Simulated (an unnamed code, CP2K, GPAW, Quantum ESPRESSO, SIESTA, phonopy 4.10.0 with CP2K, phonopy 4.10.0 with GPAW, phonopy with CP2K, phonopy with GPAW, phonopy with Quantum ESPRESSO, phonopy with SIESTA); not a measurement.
# GeBr2 (P-3m1): modes at Γ in several programs, part 2 of 2

Aim: the zone-centre modes of GeBr2 (P-3m1) from the forces on displaced atoms, in more than one program.

Quantum ESPRESSO 7.5; DFT LDA, plane waves, GBRV ultrasoft pseudopotentials (first level; the others are named where they enter).

So far, highest optical zone-centre mode (no LO-TO term) (cm⁻¹): step 5 (force constants by phonopy, Quantum ESPRESSO LDA (own cell)) 220; step 8 (force constants by phonopy, SIESTA LDA DZP (own cell)) 226; step 12 (from forces to phonons, GPAW LDA dzp) 234.

## (13) The two compared: Quantum ESPRESSO LDA GBRV ultrasoft 45 (own cell) and GPAW LDA dzp

Modes are paired by rank here, not by symmetry.

Numbers from this step:

```
root-mean-square difference : 8.09 cm⁻¹
largest difference          : 14.33 cm⁻¹
```

Mode numbers are those of the first run; the acoustic modes at Γ are left out. Frequencies side by side, by row:

| q (reciprocal lattice) | mode | Quantum ESPRESSO LDA GBRV ultrasoft 45 (own cell) (cm⁻¹) | GPAW LDA dzp (cm⁻¹) |
| --- | --- | --- | --- |
| 0 0 0 | 4 | 82.5 | 77.34 |
| 0 0 0 | 5 | 82.5 | 77.34 |
| 0 0 0 | 6 | 108.4 | 104.2 |
| 0 0 0 | 7 | 108.4 | 104.2 |
| 0 0 0 | 8 | 132.7 | 142.5 |
| 0 0 0 | 9 | 220.2 | 234.5 |

The largest difference on the solved modes is 14.3 cm⁻¹, 6.5 % of the first level's highest frequency, between 220 and 234 cm⁻¹ as paired by rank.

## (14) Relaxing the atoms, CP2K GFN1-xTB

The cell is kept, and the atoms are brought to rest at this level, so that the force constants belong to its own geometry. Extended tight binding keeps a minimal basis and fitted matrix elements, to save cost against DFT; its parameters were fitted to molecules.

This step: GFN1-xTB tight binding, periodic (CP2K 2026.2).

Input file relax.py:

```python
import os
import numpy as np
from ase.io import read, write
from ase.calculators.cp2k import CP2K
from ase.constraints import FixSymmetry
from ase.optimize import BFGS

INP = '''&FORCE_EVAL
 &DFT
  &QS
   METHOD xTB
   EPS_DEFAULT 1E-12
   &XTB
    GFN_TYPE 1
    DO_EWALD T
    CHECK_ATOMIC_CHARGES F
   &END
  &END
  &POISSON
   &EWALD
    EWALD_TYPE SPME
    ALPHA 1.0
    GMAX 75
   &END
  &END
  &KPOINTS
   SCHEME MONKHORST-PACK 9 9 1
   GAMMA_CENTERED T
  &END
  &SCF
   EPS_SCF 1E-6
   SCF_GUESS ATOMIC
   ADDED_MOS 8
   &DIAGONALIZATION
   &END
   &MIXING
    METHOD BROYDEN_MIXING
    ALPHA 0.2
    NBUFFER 10
   &END
   &SMEAR
    METHOD FERMI_DIRAC
    ELECTRONIC_TEMPERATURE 300
   &END
  &END
 &END
&END'''

def calculator(label):
    return CP2K(command='mpirun -n 2 cp2k.psmp -s', label=label, xc=None, basis_set=None, basis_set_file=None, potential_file=None,
                pseudo_potential=None, cutoff=None, max_scf=200, poisson_solver=None, stress_tensor=False, print_level='MEDIUM', inp=INP)

atoms = read('POSCAR')
atoms.set_constraint(FixSymmetry(atoms, symprec=1e-3))
atoms.calc = calculator('relax')
opt = BFGS(atoms, trajectory='relax.traj')
if not opt.run(fmax=0.002, steps=80):
    raise RuntimeError('relaxation not converged')
print('cell', atoms.cell.cellpar().round(4), 'volume per atom', round(atoms.get_volume() / len(atoms), 4))
```

Input file POSCAR:

```
Ge Br
 1.0000000000000000
     3.9099896949565593    0.0000000000000000    0.0000000000000000
    -1.9549948724782795    3.3861503899339915    0.0000000000000000
     0.0000000000000000    0.0000000000000000   20.0000000000000000
 Ge  Br 
   1   2
Direct
  0.0000000000000000  0.0000000000000000  0.5000000000000000
  0.3333333333333333  0.6666666666666666  0.5800198000000000
  0.6666666666666665  0.3333333333333333  0.4199802000000000
```

The run is started by

```
$ python relax.py
```

Step by step:

| step | energy less that of the first step (eV) | largest force (eV/Å) |
| --- | --- | --- |
| 1 | 0.0000 | 0.3617 |
| 2 | -0.0036 | 0.3325 |
| 3 | -0.0236 | 0.0110 |
| 4 | -0.0237 | 0.0004 |

The atoms that moved most (Å):

| atom | dx | dy | dz | length |
| --- | --- | --- | --- | --- |
| Br2 | 0.000 | 0.000 | 0.066 | 0.066 |
| Br3 | 0.000 | 0.000 | -0.066 | 0.066 |

The relaxed structure:

```xyz
3
Lattice="3.9100 0.0000 0.0000 -1.9550 3.3862 0.0000 0.0000 0.0000 20.0000" Properties=species:S:1:pos:R:3
Ge    0.0000    0.0000   10.0000
Br    0.0000    2.2574   11.6666
Br    1.9550    1.1287    8.3334
```

The free energy falls by 7.9 meV an atom, and the optimiser's largest gradient ends at 3.8e-4 eV/Å.

## (15) Forces on displaced atoms, CP2K GFN1-xTB

Input file forces.py:

```python
import os
import numpy as np
from ase.io import read, write
from ase.calculators.cp2k import CP2K
from glob import glob

INP = '''&FORCE_EVAL
 &DFT
  &QS
   METHOD xTB
   EPS_DEFAULT 1E-12
   &XTB
    GFN_TYPE 1
    DO_EWALD T
    CHECK_ATOMIC_CHARGES F
   &END
  &END
  &POISSON
   &EWALD
    EWALD_TYPE SPME
    ALPHA 1.0
    GMAX 75
   &END
  &END
  &KPOINTS
   SCHEME MONKHORST-PACK 9 9 1
   GAMMA_CENTERED T
  &END
  &SCF
   EPS_SCF 1E-6
   SCF_GUESS ATOMIC
   ADDED_MOS 8
   &DIAGONALIZATION
   &END
   &MIXING
    METHOD BROYDEN_MIXING
    ALPHA 0.2
    NBUFFER 10
   &END
   &SMEAR
    METHOD FERMI_DIRAC
    ELECTRONIC_TEMPERATURE 300
   &END
  &END
 &END
&END'''

def calculator(label):
    return CP2K(command='mpirun -n 2 cp2k.psmp -s', label=label, xc=None, basis_set=None, basis_set_file=None, potential_file=None,
                pseudo_potential=None, cutoff=None, max_scf=200, poisson_solver=None, stress_tensor=False, print_level='MEDIUM', inp=INP)

forces = []
for name in sorted(glob('POSCAR-*')):
    atoms = read(name, format='vasp')
    atoms.calc = calculator(name.replace('POSCAR', 'disp'))
    forces.append(atoms.get_forces())
    print(name, 'energy', round(atoms.get_potential_energy(), 6), 'eV  largest force', round(float(abs(forces[-1]).max()), 5), 'eV/A', flush=True)
    atoms.calc.close()
np.save('forces.npy', np.array(forces))
```

Input file POSCAR:

```
Ge Br
 1.0000000000000000
     3.9099896949565589    0.0000000000000000    0.0000000000000000
    -1.9549948224782792    3.3861504188015044    0.0000000000000000
     0.0000000000000000    0.0000000000000000   20.0000000000000000
 Ge  Br 
   1   2
Direct
  0.0000000000000000  0.0000000000000000  0.5000000000000000
  0.3333333333333333  0.6666666666666665  0.5833288000000000
  0.6666666666666666  0.3333333333333333  0.4166712000000001
```

Input file displace.py:

```python
import phonopy
from phonopy.interface.calculator import read_crystal_structure, write_supercells_with_displacements

cell, info = read_crystal_structure('POSCAR', interface_mode='vasp')
ph = phonopy.Phonopy(cell, supercell_matrix=[1, 1, 1], primitive_matrix='P')
ph.generate_displacements(distance=0.03)
write_supercells_with_displacements('vasp', ph.supercell, ph.supercells_with_displacements)
ph.save('phonopy_disp.yaml')
print(len(ph.supercells_with_displacements), 'displaced supercells of', len(ph.supercell), 'atoms')
```

The run is started by

```
$ python displace.py
$ python forces.py
```

Numbers from this step:

- net force left over, by displaced cell: 0, 0, 0 eV/Å

The largest force components lie between 0.11 and 0.15 eV/Å.

## (16) Force constants by phonopy, CP2K GFN1-xTB

Input file phonons.py:

```python
import numpy as np
import phonopy

ph = phonopy.load('phonopy_disp.yaml', produce_fc=False, is_nac=False)
f = np.load('forces.npy')
ph.forces = f - f.mean(axis=1, keepdims=True)
ph.produce_force_constants()
ph.symmetrize_force_constants()
ph.run_qpoints([[0, 0, 0]])
print('THz', np.round(ph.qpoints.frequencies[0], 3))
ph.set_irreps([0, 0, 0], degeneracy_tolerance=0.05)
ph.show_irreps()
```

The run is started by

```
$ python phonons.py
```

Numbers from this step:

| Property | Result |
| --- | --- |
| highest optical zone-centre mode (no LO-TO term) | 167.2 cm⁻¹ |
| lowest optical zone-centre mode | -142.8 cm⁻¹ |

No LO-TO term; unit eigenvectors of the mass-weighted matrix. The modes at Γ (shares of kinetic energy by element, %) (negative means imaginary):

| mode | frequency (cm⁻¹) | Ge % | Br % |
| --- | --- | --- | --- |
| 1 | -142.8 | 69 | 31 |
| 2 | -142.8 | 69 | 31 |
| 3 | 0.0 | 31 | 69 |
| 4 | 0.0 | 31 | 69 |
| 5 | 0.0 | 31 | 69 |
| 6 | 105.2 | 0 | 100 |
| 7 | 105.2 | 0 | 100 |
| 8 | 133.7 | 0 | 100 |
| 9 | 167.2 | 69 | 31 |

Displacements in mode 1 (-142.8 cm⁻¹), the largest set to 1:
```
Ge1 -0.24  1.00  0.00
Br2  0.11 -0.45  0.00
Br3  0.11 -0.45  0.00
```

Displacements in mode 9 (167.2 cm⁻¹), the largest set to 1:
```
Ge1  0.00  0.00  1.00
Br2  0.00  0.00 -0.45
Br3  0.00  0.00 -0.45
```

The highest optical mode goes from 220 cm⁻¹ in the first level to 167 cm⁻¹ in the same cell, which was relaxed with LDA and not with GFN1-xTB. An imaginary mode of 143i cm⁻¹ appears.

## (17) The two compared: Quantum ESPRESSO LDA GBRV ultrasoft 45 (own cell) and CP2K GFN1-xTB

Worked out from the results:

- root-mean-square difference: 131.9 cm⁻¹
- largest difference: 225.3 cm⁻¹

Mode numbers are those of the first run; the acoustic modes at Γ are left out. Frequencies side by side, by row:

```csv
q (reciprocal lattice),mode,Quantum ESPRESSO LDA GBRV ultrasoft 45 (own cell) (cm⁻¹),CP2K GFN1-xTB (cm⁻¹)
0 0 0,4,82.5,-142.8
0 0 0,5,82.5,-142.8
0 0 0,6,108.4,105.2
0 0 0,7,108.4,105.2
0 0 0,8,132.7,133.7
0 0 0,9,220.2,167.2
```

The largest difference on the solved modes is 225.3 cm⁻¹, 102 % of the first level's highest frequency, between 82 and 143i cm⁻¹ as paired by rank.

## (18) The ladder

Results are set side by side.

Optical modes at the zone centre, no LO-TO term. Levels:

```csv
level,volume (Å³/atom),highest (cm⁻¹),median (cm⁻¹),lowest optical (cm⁻¹),imaginary modes
Quantum ESPRESSO LDA GBRV ultrasoft 45 (own cell),88.27,220.2,108.4,82.5,0
SIESTA LDA DZP (own cell),89.95,226,107.9,93.1,0
GPAW LDA dzp,88.27,234.5,104.2,77.3,0
CP2K GFN1-xTB,88.27,167.2,105.2,-142.8,2
```

The highest mode spans 167.2 to 234.5 cm⁻¹ over the rows.

## (19) Summary of results

| Property | Result |
| --- | --- |
| space group after relaxation | P-3m1 |
| highest and lowest optical mode, Quantum ESPRESSO LDA GBRV ultrasoft 45 (own cell) | 220 and 82 cm⁻¹ |
| highest and lowest optical mode, SIESTA LDA DZP (own cell) | 226 and 93 cm⁻¹ |
| highest and lowest optical mode, GPAW LDA dzp | 234 and 77 cm⁻¹ |
| highest and lowest optical mode, CP2K GFN1-xTB | 167 and -143 cm⁻¹ |
| highest optical zone-centre mode (no LO-TO term) (first level) | 220.2 cm⁻¹ |

With Quantum ESPRESSO LDA the optical modes of GeBr2 at the zone centre run from 82 to 220 cm⁻¹, so it is stable at Γ. In the first level's cell, GPAW LDA dzp misses Quantum ESPRESSO LDA GBRV ultrasoft 45 by 3.7 %, and CP2K GFN1-xTB, the farthest, misses it by 60 % of its highest frequency (root mean square). Each in its own relaxed cell, SIESTA LDA DZP misses Quantum ESPRESSO LDA GBRV ultrasoft 45 by 3.0 % of its highest frequency (root mean square). Of the further levels SIESTA LDA DZP (own cell) and GPAW LDA dzp stand closest, 4.9 % apart by the same measure. Imaginary modes count as negative numbers here; near zero a small change of the force constants moves a frequency far, so these shares overstate differences in soft modes and another measure could rank the levels otherwise. The forces of GPAW LDA dzp don't sum to zero, a ripple of the grid, which takes part in the differences above. Where modes are paired by rank, a crossing of modes can hide larger changes than these shares show. Only CP2K GFN1-xTB has imaginary modes at the zone centre. Fitted and semiempirical models are trusted only near the systems that they were fitted to. These are harmonic frequencies at zero temperature: anharmonic shifts and linewidths and thermal expansion are left out. The sheet is repeated along c with vacuum between and no cut of the Coulomb interaction. The unnamed code's run uses PAW files made for PBE under another functional. The sheet was typed on a prototype.

[Host names and launcher messages were left out of these logs when they were recorded.]

[Logs are printed without paths, hosts, clocks, repeated set-up lines and the standing remarks that a program may print on its own settings, such as how far it seeks lower states.]

[Hosts, paths, dates, database ids (printed as entryN), source tags and the programs' standing remarks are cut or masked in the printed files.]
